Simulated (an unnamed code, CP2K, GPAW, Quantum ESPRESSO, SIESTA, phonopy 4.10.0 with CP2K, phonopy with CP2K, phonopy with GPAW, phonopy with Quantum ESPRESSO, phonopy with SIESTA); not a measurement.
# Na3TeI (Pm-3m): modes at Γ in several programs, part 2 of 2

Is this structure of Na3TeI (Pm-3m) stable at the zone centre, and do the programs agree?

Quantum ESPRESSO 7.5; DFT PBEsol, plane waves, GBRV ultrasoft pseudopotentials (first level; the others are named where they enter).

So far, highest optical zone-centre mode (no LO-TO term) (cm⁻¹): step 5 (from forces to phonons, Quantum ESPRESSO PBEsol (own cell)) 259; step 7 (from forces to phonons, GPAW LDA) 249; step 10 (from forces to phonons, SIESTA PBEsol DZP) 265.

The structure was built from a prototype and need not be the compound's stable phase.

### Step 12. Forces on displaced atoms, CP2K GFN1-xTB

Extended tight binding keeps a minimal basis and fitted matrix elements, to save cost against DFT; its parameters were fitted to molecules.

This step: GFN1-xTB tight binding, periodic (CP2K 2026.2).

Input file forces.py:

```python
import os
import numpy as np
from ase.io import read, write
from ase.calculators.cp2k import CP2K
from glob import glob

INP = '''&FORCE_EVAL
 &DFT
  &QS
   METHOD xTB
   EPS_DEFAULT 1E-12
   &XTB
    GFN_TYPE 1
    DO_EWALD T
    CHECK_ATOMIC_CHARGES F
   &END
  &END
  &POISSON
   &EWALD
    EWALD_TYPE SPME
    ALPHA 1.0
    GMAX 75
   &END
  &END
  &KPOINTS
   SCHEME MONKHORST-PACK 4 4 4
   GAMMA_CENTERED T
  &END
  &SCF
   EPS_SCF 1E-6
   SCF_GUESS ATOMIC
   ADDED_MOS 10
   &DIAGONALIZATION
   &END
   &MIXING
    METHOD BROYDEN_MIXING
    ALPHA 0.2
    NBUFFER 10
   &END
   &SMEAR
    METHOD FERMI_DIRAC
    ELECTRONIC_TEMPERATURE 300
   &END
  &END
 &END
&END'''

def calculator(label):
    return CP2K(command='mpirun -n 4 cp2k.psmp -s', label=label, xc=None, basis_set=None, basis_set_file=None, potential_file=None,
                pseudo_potential=None, cutoff=None, max_scf=200, poisson_solver=None, stress_tensor=False, print_level='MEDIUM', inp=INP)

forces = []
for name in sorted(glob('POSCAR-*')):
    atoms = read(name, format='vasp')
    atoms.calc = calculator(name.replace('POSCAR', 'disp'))
    forces.append(atoms.get_forces())
    print(name, 'energy', round(atoms.get_potential_energy(), 6), 'eV  largest force', round(float(abs(forces[-1]).max()), 5), 'eV/A', flush=True)
    atoms.calc.close()
np.save('forces.npy', np.array(forces))
```

Input file POSCAR:

```
I  Te Na
 1.0000000000000000
     5.7875566000000029    0.0000000000000000    0.0000000000000000
     0.0000000000000000    5.7875566000000029    0.0000000000000000
     0.0000000000000000    0.0000000000000000    5.7875566000000029
 I   Te  Na 
   1   1   3
Direct
  0.0000000000000000  0.0000000000000000  0.0000000000000000
  0.5000000000000000  0.5000000000000000  0.5000000000000000
  0.5000000000000000  0.5000000000000000  0.0000000000000000
  0.5000000000000000  0.0000000000000000  0.5000000000000000
  0.0000000000000000  0.5000000000000000  0.5000000000000000
```

Input file displace.py:

```python
import phonopy
from phonopy.interface.calculator import read_crystal_structure, write_supercells_with_displacements

cell, info = read_crystal_structure('POSCAR', interface_mode='vasp')
ph = phonopy.Phonopy(cell, supercell_matrix=[1, 1, 1], primitive_matrix='P')
ph.generate_displacements(distance=0.03)
write_supercells_with_displacements('vasp', ph.supercell, ph.supercells_with_displacements)
ph.save('phonopy_disp.yaml')
print(len(ph.supercells_with_displacements), 'displaced supercells of', len(ph.supercell), 'atoms')
```

The run is started by

```bash
$ python displace.py
$ python forces.py
```

Numbers from this step:

| Item | Value |
| --- | --- |
| net force left over, by displaced cell | 0, 0, 0 eV/Å |

The largest force components lie between 0.014 and 0.19 eV/Å.

### Step 13. From forces to phonons, CP2K GFN1-xTB

Input file phonons.py:

```python
import numpy as np
import phonopy

ph = phonopy.load('phonopy_disp.yaml', produce_fc=False, is_nac=False)
f = np.load('forces.npy')
ph.forces = f - f.mean(axis=1, keepdims=True)
ph.produce_force_constants()
ph.symmetrize_force_constants()
ph.run_qpoints([[0, 0, 0]])
print('THz', np.round(ph.qpoints.frequencies[0], 3))
ph.set_irreps([0, 0, 0], degeneracy_tolerance=0.05)
ph.show_irreps()
```

The run is started by

```bash
$ python phonons.py
```

Numbers from this step:

| Quantity | Value |
| --- | --- |
| highest optical zone-centre mode (no LO-TO term) | 276.1 cm⁻¹ |
| lowest optical zone-centre mode | -61.76 cm⁻¹ |

No LO-TO term; unit eigenvectors of the mass-weighted matrix. The modes at Γ (shares of kinetic energy by element, %) (negative means imaginary):

```csv
mode,frequency (cm⁻¹),I %,Te %,Na %
1,-61.8,41,2,56
2,-61.8,41,2,56
3,-61.8,41,2,56
4,-61.5,0,0,100
5,-61.5,0,0,100
6,-61.5,0,0,100
7,0.0,39,39,21
8,0.0,39,39,21
9,0.0,39,39,21
10,71.2,20,44,37
11,71.2,20,44,37
12,71.2,20,44,37
13,276.1,0,14,86
14,276.1,0,14,86
15,276.1,0,14,86
```

The highest optical mode goes from 259 cm⁻¹ in the first level to 276 cm⁻¹ in the same cell, which was relaxed with PBEsol and not with GFN1-xTB.

### Step 14. Side by side: Quantum ESPRESSO PBEsol GBRV ultrasoft 45 (own cell) and CP2K GFN1-xTB

Modes are paired by rank here, not by symmetry.

Numbers from this step:

* root-mean-square difference: 13.9 cm⁻¹
* largest difference: 21.57 cm⁻¹

Mode numbers are those of the first run; the acoustic modes at Γ are left out. Frequencies side by side, by row:

```
q (reciprocal lattice)  mode  Quantum ESPRESSO PBEsol GBRV ultrasoft 45 (own cell) (cm⁻¹)  CP2K GFN1-xTB (cm⁻¹)
                 0 0 0     1                                                       -62.24                -61.76
                 0 0 0     2                                                       -62.24                -61.76
                 0 0 0     3                                                       -62.24                -61.76
                 0 0 0     4                                                       -56.49                -61.52
                 0 0 0     5                                                       -56.49                -61.52
                 0 0 0     6                                                       -56.49                -61.52
                 0 0 0    10                                                        49.62                 71.19
                 0 0 0    11                                                        49.62                 71.19
                 0 0 0    12                                                        49.62                 71.19
                 0 0 0    13                                                        259.3                 276.1
                 0 0 0    14                                                        259.3                 276.1
                 0 0 0    15                                                        259.3                 276.1
```

The largest difference on the solved modes is 21.6 cm⁻¹, 8.3 % of the first level's highest frequency, between 50 and 71 cm⁻¹ as paired by rank.

### Step 15. The ladder

Results are set side by side.

Optical modes at the zone centre, no LO-TO term. Levels:

```csv
level,volume (Å³/atom),highest (cm⁻¹),median (cm⁻¹),lowest optical (cm⁻¹),imaginary modes
Quantum ESPRESSO PBEsol GBRV ultrasoft 45 (own cell),38.77,259.3,-3.4,-62.2,6
GPAW LDA 650,38.77,249,-0.9,-63.3,6
SIESTA PBEsol DZP,38.77,265.3,-7,-65.5,6
CP2K GFN1-xTB,38.77,276.1,4.8,-61.8,6
```

The highest mode spans 249.0 to 276.1 cm⁻¹ over the rows.

### Step 16. What came out

| Property | Result |
| --- | --- |
| space group after relaxation | Pm-3m |
| highest and lowest optical mode, Quantum ESPRESSO PBEsol GBRV ultrasoft 45 (own cell) | 259 and -62 cm⁻¹ |
| highest and lowest optical mode, GPAW LDA 650 | 249 and -63 cm⁻¹ |
| highest and lowest optical mode, SIESTA PBEsol DZP | 265 and -66 cm⁻¹ |
| highest and lowest optical mode, CP2K GFN1-xTB | 276 and -62 cm⁻¹ |
| highest optical zone-centre mode (no LO-TO term) (first level) | 259.3 cm⁻¹ |

**Reading.** With Quantum ESPRESSO PBEsol the optical modes of Na3TeI at the zone centre run from 62i to 259 cm⁻¹, so the structure is a saddle point at this level. Without the LO-TO term the highest polar mode is the transverse one. In the first level's cell, GPAW LDA 650 misses Quantum ESPRESSO PBEsol GBRV ultrasoft 45 by 2.1 %, and CP2K GFN1-xTB, the farthest of those kept, misses it by 5.4 % of its highest frequency (root mean square). Of the further levels GPAW LDA 650 and SIESTA PBEsol DZP stand closest, 3.8 % apart by the same measure. Imaginary modes count as negative numbers here; near zero a small change of the force constants moves a frequency far, so these shares overstate differences in soft modes and another measure could rank the levels otherwise. Where modes are paired by rank, a crossing of modes can hide larger changes than these shares show. Run on this crystal but set aside and not shown: SIESTA PBEsol DZP (a grid too coarse for forces; it missed the first level by 314 % in the root mean square). Every level has imaginary modes at the zone centre, so this structure is a saddle point. No LO-TO term was added to the displaced-cell results, so polar modes near Γ lack their splitting. Fitted and semiempirical models are trusted only near the systems that they were fitted to. These are harmonic frequencies at zero temperature: anharmonic shifts and linewidths and thermal expansion are left out. Spin-orbit coupling is left out, which can matter for the heavy elements here. The unnamed code's run uses PAW files made for PBE under another functional. The structure is a hypothetical one, built on a prototype.

[Host names and launcher messages were left out of these logs when they were recorded.]

[Logs are printed without paths, hosts, clocks, repeated set-up lines and the standing remarks that a program may print on its own settings, such as how far it seeks lower states.]

[Hosts, paths, dates, database ids (printed as entryN), source tags and the programs' standing remarks are cut or masked in the printed files.]
